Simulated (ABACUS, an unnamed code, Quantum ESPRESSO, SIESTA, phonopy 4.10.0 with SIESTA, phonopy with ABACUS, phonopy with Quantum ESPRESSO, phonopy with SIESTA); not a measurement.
## KH3Pb (Pm-3m): zone-centre modes from displaced atoms: from forces to phonons, SIESTA LDA SZP

phonopy 4.10.0 with SIESTA 5.4.2; DFT LDA, numerical atomic orbitals (SZP), PseudoDojo norm-conserving pseudopotentials converted to PSML.

The structure was built from a prototype and need not be the compound's stable phase.

The structure is cubic, space group Pm-3m (No. 221). Conventional cell: a = 4.409 Å, b = 4.409 Å, c = 4.409 Å, α = 90.00°, β = 90.00°, γ = 90.00°. Nearest to K lie 12 H at 3.12 Å. Pb has 6 H at 2.20 Å nearest. H has 2 Pb at 2.20 Å nearest. Farther neighbours are not listed.

Numbers from this step:

| Property | Result |
| --- | --- |
| highest optical zone-centre mode (no LO-TO term) | 330.8 cm⁻¹ |
| lowest optical zone-centre mode | -851.7 cm⁻¹ |

No LO-TO term; unit eigenvectors of the mass-weighted matrix. Modes at Γ, with each element's share of the kinetic energy (negative means imaginary):

```tsv
mode	frequency (cm⁻¹)	symmetry	K %	Pb %	H %
1	-851.7	T1u	0	0	100
2	-851.7	T1u	0	0	100
3	-851.7	T1u	0	0	100
4	-164.5	T2u	0	0	100
5	-164.5	T2u	0	0	100
6	-164.5	T2u	0	0	100
7	0.0	T1u	16	83	1
8	0.0	T1u	16	83	1
9	0.0	T1u	16	83	1
10	58.5	T1u	84	15	2
11	58.5	T1u	84	15	2
12	58.5	T1u	84	15	2
13	330.8	T1u	1	2	97
14	330.8	T1u	1	2	97
15	330.8	T1u	1	2	97
```

Displacements in mode 3 (-851.7 cm⁻¹), the largest set to 1:
```
K1   0.00  0.00  0.00
Pb2  0.00  0.00  0.00
H3   0.00 -0.07  1.00
H4   0.00  0.43 -0.17
H5   0.00 -0.07 -0.17
```

Displacements in mode 13 (330.8 cm⁻¹), the largest set to 1:
```
K1   0.00 -0.01  0.02
Pb2  0.00  0.00 -0.02
H3   0.01 -0.26  0.33
H4   0.01 -0.08  1.00
H5   0.00 -0.26  1.00
```

The highest optical mode goes from 335 cm⁻¹ in the first level to 331 cm⁻¹ in the same cell.

**Question.** Which input gives these results?

The system, level and task follow from the heading and the kind of results. Meshes, cutoffs and thresholds can't be read from the results; these are the ones that the run used.

Contents of phonons.py:

```python
import numpy as np
import phonopy

ph = phonopy.load('phonopy_disp.yaml', produce_fc=False, is_nac=False)
f = np.load('forces.npy')
ph.forces = f - f.mean(axis=1, keepdims=True)
ph.produce_force_constants()
ph.symmetrize_force_constants()
ph.run_qpoints([[0, 0, 0]])
print('THz', np.round(ph.qpoints.frequencies[0], 3))
ph.set_irreps([0, 0, 0], degeneracy_tolerance=0.05)
ph.show_irreps()
```

Started as:

```sh
$ python phonons.py
```

The run (SIESTA, forces on displaced supercells, LDA, KH3Pb, 5 atoms, k-mesh 6×6×6, basis SZP, supercell 1×1×1) took 3.6 min on 2 threads of AMD EPYC 7B13 (Zen 3), shared host.

[Host names and launcher messages were left out of these logs when they were recorded.]

[Logs are printed without paths, hosts, clocks, repeated set-up lines and the standing remarks that a program may print on its own settings, such as how far it seeks lower states.]

[Hosts, paths, dates, database ids (printed as entryN), source tags and the programs' standing remarks are cut or masked in the printed files.]

[This study's Quantum ESPRESSO runs used version 7.5.]
